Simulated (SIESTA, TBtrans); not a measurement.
# Transport through 6 layers of VN(001) between V(100) leads (relaxed at zero bias, lead layers held)

Aim: how much does the transmission of 6 layers of VN(001) between V(100) leads (relaxed at zero bias, lead layers held) hang on the level of theory, and what does each level cost? The current runs along the third cell vector; the first and last atoms are layers of the leads.

Program: SIESTA 5.4.2 and TBtrans 5.4.2. Level of theory: PBE, numerical atomic orbitals (DZP), PseudoDojo norm-conserving files converted to PSML; other levels are named step by step, in the first sound run; inputs show where later runs differ. Results are calculated unless marked as measured.

## 1. The starting structure

The cell holds 28 atoms: 22 V and 6 N. Its edges and angles: a = 2.990 Å, b = 2.990 Å, c = 36.775 Å, α = 90.0°, β = 90.0°, γ = 90.0°. Regions: left electrode layer, 6 atoms (6 V); scattering region, 16 atoms (10 V and 6 N); right electrode layer, 6 atoms (6 V). The structure's axis is c.

## 2. Relaxing the channel

The cell was put together by a script, and a conductance hangs on how the channel binds, so the channel relaxes first, in a cell of fixed length. The input lists the atoms that are held; the electrode layers are among them, since they must match the electrode run.

Input file RELAX.fdf:

```
SystemLabel RELAX
NumberOfAtoms 28
NumberOfSpecies 2
%block ChemicalSpeciesLabel
  1 23 V
  2 7 N
%endblock ChemicalSpeciesLabel
LatticeConstant 1.0 Ang
%block LatticeVectors
  2.990000 0.000000 0.000000
  0.000000 2.990000 0.000000
  0.000000 0.000000 36.775000
%endblock LatticeVectors
AtomicCoordinatesFormat Ang
%block AtomicCoordinatesAndAtomicSpecies
  0.000000 0.000000 0.747500 1
  1.495000 1.495000 2.242500 1
  0.000000 0.000000 3.737500 1
  1.495000 1.495000 5.232500 1
  0.000000 0.000000 6.727500 1
  1.495000 1.495000 8.222500 1
  0.000000 0.000000 9.717500 1
  1.495000 1.495000 11.212500 1
  1.495000 1.495000 13.312500 2
  0.000000 0.000000 13.312500 1
  0.000000 0.000000 15.342500 2
  1.495000 1.495000 15.342500 1
  1.495000 1.495000 17.372500 2
  0.000000 0.000000 17.372500 1
  0.000000 0.000000 19.402500 2
  1.495000 1.495000 19.402500 1
  1.495000 1.495000 21.432500 2
  0.000000 0.000000 21.432500 1
  0.000000 0.000000 23.462500 2
  1.495000 1.495000 23.462500 1
  0.000000 0.000000 25.562500 1
  1.495000 1.495000 27.057500 1
  0.000000 0.000000 28.552500 1
  1.495000 1.495000 30.047500 1
  0.000000 0.000000 31.542500 1
  1.495000 1.495000 33.037500 1
  0.000000 0.000000 34.532500 1
  1.495000 1.495000 36.027500 1
%endblock AtomicCoordinatesAndAtomicSpecies
XC.Functional GGA
XC.Authors PBE
PAO.BasisSize DZP
PAO.EnergyShift 0.01 Ry
PAO.SplitNorm 0.15
Mesh.Cutoff 200 Ry
ElectronicTemperature 1200 K
Spin non-polarized
MaxSCFIterations 100
SCF.MustConverge false
SCF.DM.Tolerance 0.001
SCF.H.Tolerance 0.01 eV
SCF.Mixer.Method Pulay
SCF.Mixer.Weight 0.1
SCF.Mixer.History 8
WriteMullikenPop 1
%block kgrid.MonkhorstPack
  4 0 0 0.0
  0 4 0 0.0
  0 0 1 0.0
%endblock kgrid.MonkhorstPack
Diag.ParallelOverK true
MD.TypeOfRun Broyden
MD.Steps 14
MD.MaxForceTol 0.1 eV/Ang
MD.MaxDispl 0.15 Ang
Geometry.Must.Converge false
WriteForces true
WriteMDXmol true
%block Geometry.Constraints
  atom [1 -- 6]
  atom [23 -- 28]
%endblock Geometry.Constraints
```

The run is started by

```
$ OMP_NUM_THREADS=1 mpirun -n 4 siesta RELAX.fdf > relax.out
```

The log of the run:

```text
[set-up: chosen lines alone; mixer, timer, moment and ruler lines and repeats of a warning are left out throughout]
                           *  WELCOME TO SIESTA  *
reinit: Reading from file RELAX.fdf
reinit: System Label: RELAX
Semicore shell(s) with  8 electrons included in the valence for V
%block PAO.Basis                 # Define Basis set
# WARNING: This information might be incomplete!
V                     5                    # Species label, number of l-shells
 n=3   0   1                         # n, l, Nzeta
   2.705
   1.000
 n=4   0   2                         # n, l, Nzeta
   7.341      5.463
   1.000      1.000
 n=3   1   1                         # n, l, Nzeta
   3.021
   1.000
 n=4   1   1                         # n, l, Nzeta
   7.341
   1.000
 n=3   2   2                         # n, l, Nzeta
   4.839      3.154
   1.000      1.000
N                     2                    # Species label, number of l-shells
 n=2   0   2                         # n, l, Nzeta
   3.944      2.617
   1.000      1.000
 n=2   1   2 P   1                   # n, l, Nzeta, Polarization, NzetaPol
   4.781      3.167
   1.000      1.000
%endblock PAO.Basis
siesta: System type = bulk
initatomlists: Number of atoms, orbitals, and projectors:     28   496   444
redata: Spin configuration                          = none
redata: Mesh Cutoff                                 =   200.0000 Ry
redata: Max. number of SCF Iter                     =      100
Total number of electrons:   316.000000
siesta: k-grid: Number of k-points = 11
  [ 1 -- 6 ]
  [ 23 -- 28 ]
                        Begin Broyden opt. move =      0
Attempting to read DM from file... Failed...
InitMesh: MESH = 30 x 30 x 320 = 288000
InitMesh: Mesh cutoff (required, used) =   200.000   209.265 Ry
[...]
iscf     Eharris(eV)        E_KS(eV)     FreeEng(eV)     dDmax    Ef(eV) dHmax(eV)
   scf:    1   -37069.567929   -43007.376539   -43007.900361  1.758346 -4.469292486.612554
   scf:    2  1853799.716625   561320.482711   561320.157096 63.281339-16.183210**********
   scf:    3  -219269.561414   -19425.281688   -19426.538241 63.072368 -4.829695**********
   scf:    4   -52830.129572   -42485.026385   -42486.256673  1.472000 -4.718000552.136595
   scf:    5   -44436.531514   -45726.652927   -45727.453523  0.641398 -4.859312 99.972039
   scf:    6   -44391.321752   -45190.384908   -45191.086239  0.237277 -5.076618231.239403
   scf:    7   -45235.289811   -45778.747259   -45779.960808  0.367106 -5.641695 85.653039
   scf:    8   -44833.590719   -45588.874715   -45589.824712  0.277219 -5.750218157.287429
   scf:    9   -45612.719305   -45830.657249   -45831.849644  0.218968 -5.795454 56.265200
   scf:   10   -40720.729833   -44017.973906   -44019.540023  0.355785 -5.845070392.036480
   scf:   11   -45497.923448   -45856.887256   -45857.969619  0.469496 -5.807826 38.245861
   scf:   12   -45846.977842   -45864.862585   -45865.983082  0.084031 -5.776406 15.832352
[... 475 or more further cycles, with the geometry moves between them ...]
   scf:   22   -45874.309752   -45874.310434   -45875.437800  0.000585 -6.011325  0.108753
   scf:   23   -45874.309733   -45874.310418   -45875.437736  0.000478 -6.011341  0.188171
   scf:   24   -45874.310455   -45874.310645   -45875.438052  0.000668 -6.011368  0.026245
   scf:   25   -45874.310429   -45874.310598   -45875.438034  0.000308 -6.011378  0.073612
   scf:   26   -45874.310684   -45874.310679   -45875.438088  0.000115 -6.011391  0.021894
   scf:   27   -45874.310759   -45874.310745   -45875.438064  0.000105 -6.011408  0.050027
   scf:   28   -45874.310556   -45874.310689   -45875.438082  0.000184 -6.011450  0.016145
   scf:   29   -45874.310632   -45874.310679   -45875.438091  0.000182 -6.011465  0.027800
   scf:   30   -45874.310748   -45874.310729   -45875.438096  0.000092 -6.011471  0.021764
   scf:   31   -45874.310646   -45874.310694   -45875.438105  0.000111 -6.011488  0.013688
   scf:   32   -45874.310632   -45874.310672   -45875.438097  0.000118 -6.011563  0.033531
   scf:   33   -45874.310697   -45874.310693   -45875.438110  0.000096 -6.011585  0.008894
SCF Convergence by DM+H criterion
max |DM_out - DM_in|         :     0.0000958639
max |H_out - H_in|      (eV) :     0.0088935974
SCF cycle converged after 33 iterations
[...]
siesta: E_KS(eV) =           -45874.3107
[...]
Max    0.085022    constrained
[...]
outcoor: Relaxed atomic coordinates (Ang):
[...]
siesta: Final energy (eV):
siesta:  Band Struct. =  -10252.531716
siesta:       Kinetic =   19395.497112
siesta:       Hartree =    8934.159369
siesta:         Edftu =       0.000000
siesta:       Eso     =       0.000000
siesta:    Ext. field =       0.000000
siesta:         Exch. =   -6887.246427
siesta:         Corr. =    -462.451831
siesta:     Bulk bias =       0.000000
siesta:   Exch.-corr. =   -7349.698259
siesta:  Ion-electron =  -40048.914299
siesta:       Ion-ion =  -26805.354616
siesta:       Ekinion =       0.000000
siesta: D3 dispersion =       0.000000
siesta:         Total =  -45874.310693
siesta:         Fermi =      -6.011585
siesta: Atomic forces (eV/Ang):
siesta:      1    0.000000    0.000000   -0.029618
siesta:      2    0.000000    0.000000    0.021471
siesta:      3   -0.000000   -0.000000   -0.046515
siesta:      4    0.000000    0.000000    0.024014
siesta:      5    0.000000    0.000000    0.063058
siesta:      6   -0.000000   -0.000000    0.341823
siesta:      7    0.000000    0.000001    0.041202
siesta:      8    0.000000   -0.000001   -0.070705
siesta:      9    0.000000    0.000000    0.015391
siesta:     10   -0.000000    0.000000   -0.081180
siesta:     11   -0.000000   -0.000000   -0.071081
siesta:     12    0.000000    0.000000   -0.007648
siesta:     13   -0.000000    0.000000    0.035565
siesta:     14    0.000000   -0.000000   -0.022901
siesta:     15    0.000001    0.000001   -0.039480
siesta:     16   -0.000002   -0.000001    0.021620
siesta:     17   -0.000001    0.000000    0.064444
siesta:     18    0.000000   -0.000000    0.006974
siesta:     19   -0.000000    0.000000   -0.020932
siesta:     20    0.000000   -0.000000    0.085022
siesta:     21    0.000001   -0.000000    0.078249
siesta:     22   -0.000001   -0.000000   -0.038287
siesta:     23    0.000000    0.000000   -0.341937
siesta:     24    0.000000   -0.000000   -0.063776
siesta:     25   -0.000000   -0.000000   -0.025348
siesta:     26    0.000000    0.000000    0.045334
siesta:     27   -0.000000   -0.000000   -0.021223
siesta:     28   -0.000000    0.000000    0.030945
siesta: ----------------------------------------
siesta:    Tot   -0.000000    0.000000   -0.005521
[...]
WARNING: BASIS_ENTHALPY and BASIS_HARRIS_ENTHALPY files are deprecated. They will be removed in future releases.
[...]
Mulliken Atomic Populations:
Atom #   charge [q] valence [e]  Species
     1     0.000603   12.999397  V
     2    -0.000590   13.000590  V
     3     0.001324   12.998676  V
     4    -0.000455   13.000455  V
     5    -0.007053   13.007053  V
     6     0.010593   12.989407  V
     7    -0.022433   13.022433  V
     8     0.197411   12.802589  V
     9    -0.850516    5.850516  N
    10     0.663966   12.336034  V
    11    -0.807098    5.807098  N
    12     0.821236   12.178764  V
    13    -0.821936    5.821936  N
    14     0.815121   12.184879  V
    15    -0.821932    5.821932  N
    16     0.815055   12.184945  V
    17    -0.807051    5.807051  N
    18     0.821129   12.178871  V
    19    -0.850487    5.850487  N
    20     0.663789   12.336211  V
    21     0.197273   12.802727  V
    22    -0.022356   13.022356  V
    23     0.010735   12.989265  V
    24    -0.006913   13.006913  V
    25    -0.000404   13.000404  V
    26     0.001225   12.998775  V
    27    -0.000758   13.000758  V
    28     0.000524   12.999476  V
--------------------
 Total     0.000000
[...]
Job completed
Job completed
```

Run time: 36 min. Hardware: 4 MPI ranks of Arm Neoverse N1, shared host; peak memory 1.2 GiB.

Step by step:

```
step  energy less that of the first step (eV)
   1                                   0.0000
   2                                  -0.1516
   3                                  -0.3672
   4                                  -0.3756
   5                                  -0.4729
   6                                  -0.4762
   7                                  -0.4862
   8                                  -0.4888
   9                                  -0.5036
```

The atoms that moved most (Å):

```
atom     dx     dy      dz  length
 V18  0.000  0.000   0.168   0.168
 V12  0.000  0.000  -0.168   0.168
 N19  0.000  0.000   0.152   0.152
  N9  0.000  0.000  -0.152   0.152
 V16  0.000  0.000  -0.079   0.079
 V14  0.000  0.000   0.078   0.078
 N15  0.000  0.000   0.074   0.074
 N13  0.000  0.000  -0.073   0.073
```

Final coordinates:

```cif
data_structure
_symmetry_space_group_name_H-M 'P 1'
_symmetry_Int_Tables_number 1
_cell_length_a 2.9900
_cell_length_b 2.9900
_cell_length_c 36.7750
_cell_angle_alpha 90.000
_cell_angle_beta 90.000
_cell_angle_gamma 90.000
_cell_volume 328.77
loop_
_atom_site_label
_atom_site_type_symbol
_atom_site_fract_x
_atom_site_fract_y
_atom_site_fract_z
_atom_site_occupancy
V1 V 0.00000 0.00000 0.02033 1
V2 V 0.50000 0.50000 0.06098 1
V3 V 0.00000 0.00000 0.10163 1
V4 V 0.50000 0.50000 0.14228 1
V5 V 0.00000 0.00000 0.18294 1
V6 V 0.50000 0.50000 0.22359 1
V7 V 0.00000 0.00000 0.26545 1
V8 V 0.50000 0.50000 0.30596 1
N9 N 0.50000 0.50000 0.35787 1
V10 V 0.00000 0.00000 0.36085 1
N11 N 0.00000 0.00000 0.41557 1
V12 V 0.50000 0.50000 0.41264 1
N13 N 0.50000 0.50000 0.47040 1
V14 V 0.00000 0.00000 0.47453 1
N15 N 0.00000 0.00000 0.52960 1
V16 V 0.50000 0.50000 0.52547 1
N17 N 0.50000 0.50000 0.58444 1
V18 V 0.00000 0.00000 0.58736 1
N19 N 0.00000 0.00000 0.64213 1
V20 V 0.50000 0.50000 0.63914 1
V21 V 0.00000 0.00000 0.69403 1
V22 V 0.50000 0.50000 0.73454 1
V23 V 0.00000 0.00000 0.77641 1
V24 V 0.50000 0.50000 0.81706 1
V25 V 0.00000 0.00000 0.85772 1
V26 V 0.50000 0.50000 0.89837 1
V27 V 0.00000 0.00000 0.93902 1
V28 V 0.50000 0.50000 0.97967 1
```

This step gave:

```yaml
free_energy: -45875.4381 eV
fermi_energy: -6.012 eV
orbitals: 496
largest_force_component_on_a_free_atom: 0.08502 eV/Å
geometry_steps: 10
```

The path lists 9 of the run's 10 geometries; the energy of the last one is missing from the table. From the first geometry to the last the energy changes by -0.509 eV.

## 3. The electrode

This step: PBE, numerical atomic orbitals (DZP), PseudoDojo norm-conserving files converted to PSML; periodic bulk run (SIESTA 5.4.2).

System of this step: principal layer of the lead. The cell holds 6 atoms: 6 V. Its edges and angles: a = 2.990 Å, b = 2.990 Å, c = 8.970 Å, α = 90.0°, β = 90.0°, γ = 90.0°. The structure's axis is c.

First the electrode alone: a periodic run of one principal layer, saved for the self-energies. Its Fermi level is the reference for all that follows.

Input file ELEC.fdf:

```
SystemLabel ELEC
NumberOfAtoms 6
NumberOfSpecies 2
%block ChemicalSpeciesLabel
  1 23 V
  2 7 N
%endblock ChemicalSpeciesLabel
LatticeConstant 1.0 Ang
%block LatticeVectors
  2.990000 0.000000 0.000000
  0.000000 2.990000 0.000000
  0.000000 0.000000 8.970000
%endblock LatticeVectors
AtomicCoordinatesFormat Ang
%block AtomicCoordinatesAndAtomicSpecies
  0.000000 0.000000 0.747500 1
  1.495000 1.495000 2.242500 1
  0.000000 0.000000 3.737500 1
  1.495000 1.495000 5.232500 1
  0.000000 0.000000 6.727500 1
  1.495000 1.495000 8.222500 1
%endblock AtomicCoordinatesAndAtomicSpecies
XC.Functional GGA
XC.Authors PBE
PAO.BasisSize DZP
PAO.EnergyShift 0.01 Ry
PAO.SplitNorm 0.15
Mesh.Cutoff 300 Ry
ElectronicTemperature 300 K
Spin non-polarized
MaxSCFIterations 200
SCF.MustConverge true
SCF.DM.Tolerance 0.0001
SCF.H.Tolerance 0.001 eV
SCF.Mixer.Method Pulay
SCF.Mixer.Weight 0.05
SCF.Mixer.History 10
WriteMullikenPop 1
%block kgrid.MonkhorstPack
  10 0 0 0.0
  0 10 0 0.0
  0 0 12 0.0
%endblock kgrid.MonkhorstPack
Diag.ParallelOverK true
TS.HS.Save true
TS.DE.Save true
```

The run is started by

```
$ OMP_NUM_THREADS=1 mpirun -n 4 siesta ELEC.fdf > periodic.lead.out
```

The log of the run:

```text
[set-up: chosen lines alone; mixer, timer, moment and ruler lines and repeats of a warning are left out throughout]
                           *  WELCOME TO SIESTA  *
reinit: Reading from file ELEC.fdf
reinit: System Label: ELEC
Semicore shell(s) with  8 electrons included in the valence for V
%block PAO.Basis                 # Define Basis set
# WARNING: This information might be incomplete!
V                     5                    # Species label, number of l-shells
 n=3   0   1                         # n, l, Nzeta
   2.705
   1.000
 n=4   0   2                         # n, l, Nzeta
   7.341      5.463
   1.000      1.000
 n=3   1   1                         # n, l, Nzeta
   3.021
   1.000
 n=4   1   1                         # n, l, Nzeta
   7.341
   1.000
 n=3   2   2                         # n, l, Nzeta
   4.839      3.154
   1.000      1.000
N                     2                    # Species label, number of l-shells
 n=2   0   2                         # n, l, Nzeta
   3.944      2.617
   1.000      1.000
 n=2   1   2 P   1                   # n, l, Nzeta, Polarization, NzetaPol
   4.781      3.167
   1.000      1.000
%endblock PAO.Basis
siesta: System type = bulk
initatomlists: Number of atoms, orbitals, and projectors:      6   114   108
redata: Spin configuration                          = none
redata: Mesh Cutoff                                 =   300.0000 Ry
redata: Max. number of SCF Iter                     =      200
Total number of electrons:    78.000000
siesta: k-grid: Number of k-points = 660
Attempting to read DM from file... Failed...
InitMesh: MESH = 32 x 32 x 96 = 98304
InitMesh: Mesh cutoff (required, used) =   300.000   316.563 Ry
[...]
iscf     Eharris(eV)        E_KS(eV)     FreeEng(eV)     dDmax    Ef(eV) dHmax(eV)
   scf:    1   -11959.954222   -12036.269662   -12036.288496  1.303926 -5.269869  7.594590
   scf:    2   -12040.574528   -12038.461755   -12038.480502  0.026254 -5.426381  6.708131
   scf:    3   -12049.135493   -12046.202257   -12046.229291  0.187961 -6.685976  0.128820
   scf:    4   -12046.207005   -12046.207842   -12046.234335  0.006885 -6.641544  0.111483
   scf:    5   -12046.210424   -12046.209485   -12046.236016  0.011800 -6.669120  0.005116
   scf:    6   -12046.209677   -12046.209600   -12046.236062  0.001304 -6.667695  0.010356
   scf:    7   -12046.209608   -12046.209605   -12046.236071  0.000465 -6.670993  0.002516
   scf:    8   -12046.209602   -12046.209604   -12046.236072  0.000035 -6.671346  0.001401
mix: Pulay -- inversion failed, > SVD [rank/size] 4 / 7
   scf:    9   -12046.209603   -12046.209603   -12046.236072  0.000049 -6.671065  0.001923
   scf:   10   -12046.209603   -12046.209603   -12046.236072  0.000007 -6.671035  0.001965
   scf:   11   -12046.209603   -12046.209603   -12046.236072  0.000003 -6.671062  0.001868
   scf:   12   -12046.209600   -12046.209601   -12046.236072  0.000052 -6.671508  0.000572
SCF Convergence by DM+H criterion
max |DM_out - DM_in|         :     0.0000518084
max |H_out - H_in|      (eV) :     0.0005715365
SCF cycle converged after 12 iterations
[...]
siesta: E_KS(eV) =           -12046.2096
[...]
Max    0.000007    constrained
[...]
siesta: Final energy (eV):
siesta:  Band Struct. =   -2677.861372
siesta:       Kinetic =    4985.190293
siesta:       Hartree =    2337.886066
siesta:         Edftu =       0.000000
siesta:       Eso     =       0.000000
siesta:    Ext. field =       0.000000
siesta:         Exch. =   -1753.594411
siesta:         Corr. =    -116.062084
siesta:     Bulk bias =       0.000000
siesta:   Exch.-corr. =   -1869.656495
siesta:  Ion-electron =  -10451.709606
siesta:       Ion-ion =   -7047.919859
siesta:       Ekinion =       0.000000
siesta: D3 dispersion =       0.000000
siesta:         Total =  -12046.209601
siesta:         Fermi =      -6.671508
[...]
WARNING: BASIS_ENTHALPY and BASIS_HARRIS_ENTHALPY files are deprecated. They will be removed in future releases.
[...]
Mulliken Atomic Populations:
Atom #   charge [q] valence [e]  Species
     1    -0.000000   13.000000  V
     2    -0.000001   13.000001  V
     3    -0.000000   13.000000  V
     4     0.000000   13.000000  V
     5     0.000001   12.999999  V
     6     0.000000   13.000000  V
--------------------
 Total     0.000000
[...]
Job completed
Job completed
```

Wall time 54 s (4 MPI ranks); peak memory 0.75 GiB.

Numbers from this step:

```
free energy                                    : -12046.2361 eV
Fermi energy                                   : -6.672 eV
orbitals                                       : 114
largest coupling past the next principal layer : 0 eV
```

SIESTA lists orbital radii in bohr. The longest on the lead's atoms, 7.34 bohr, is 3.88 Å, so two such orbitals overlap up to 7.77 Å; the nearest atoms of layers two apart are 10.68 Å apart. The projectors of the pseudopotentials let the Hamiltonian reach a little farther than the overlap.

A principal layer may touch only the next one. The stored Hamiltonian has no element past the next layer.

(Continued in part 2 of 3.)

[Logs are printed without paths, hosts, clocks, repeated set-up lines and the standing remarks that a program may print on its own settings, such as how far it seeks lower states.]

[Hosts, paths, dates, database ids (printed as entryN), source tags and the programs' standing remarks are cut or masked in the printed files.]

[The hand estimate by Mott's formula is printed only where it lies within 25 % of the full integral.]
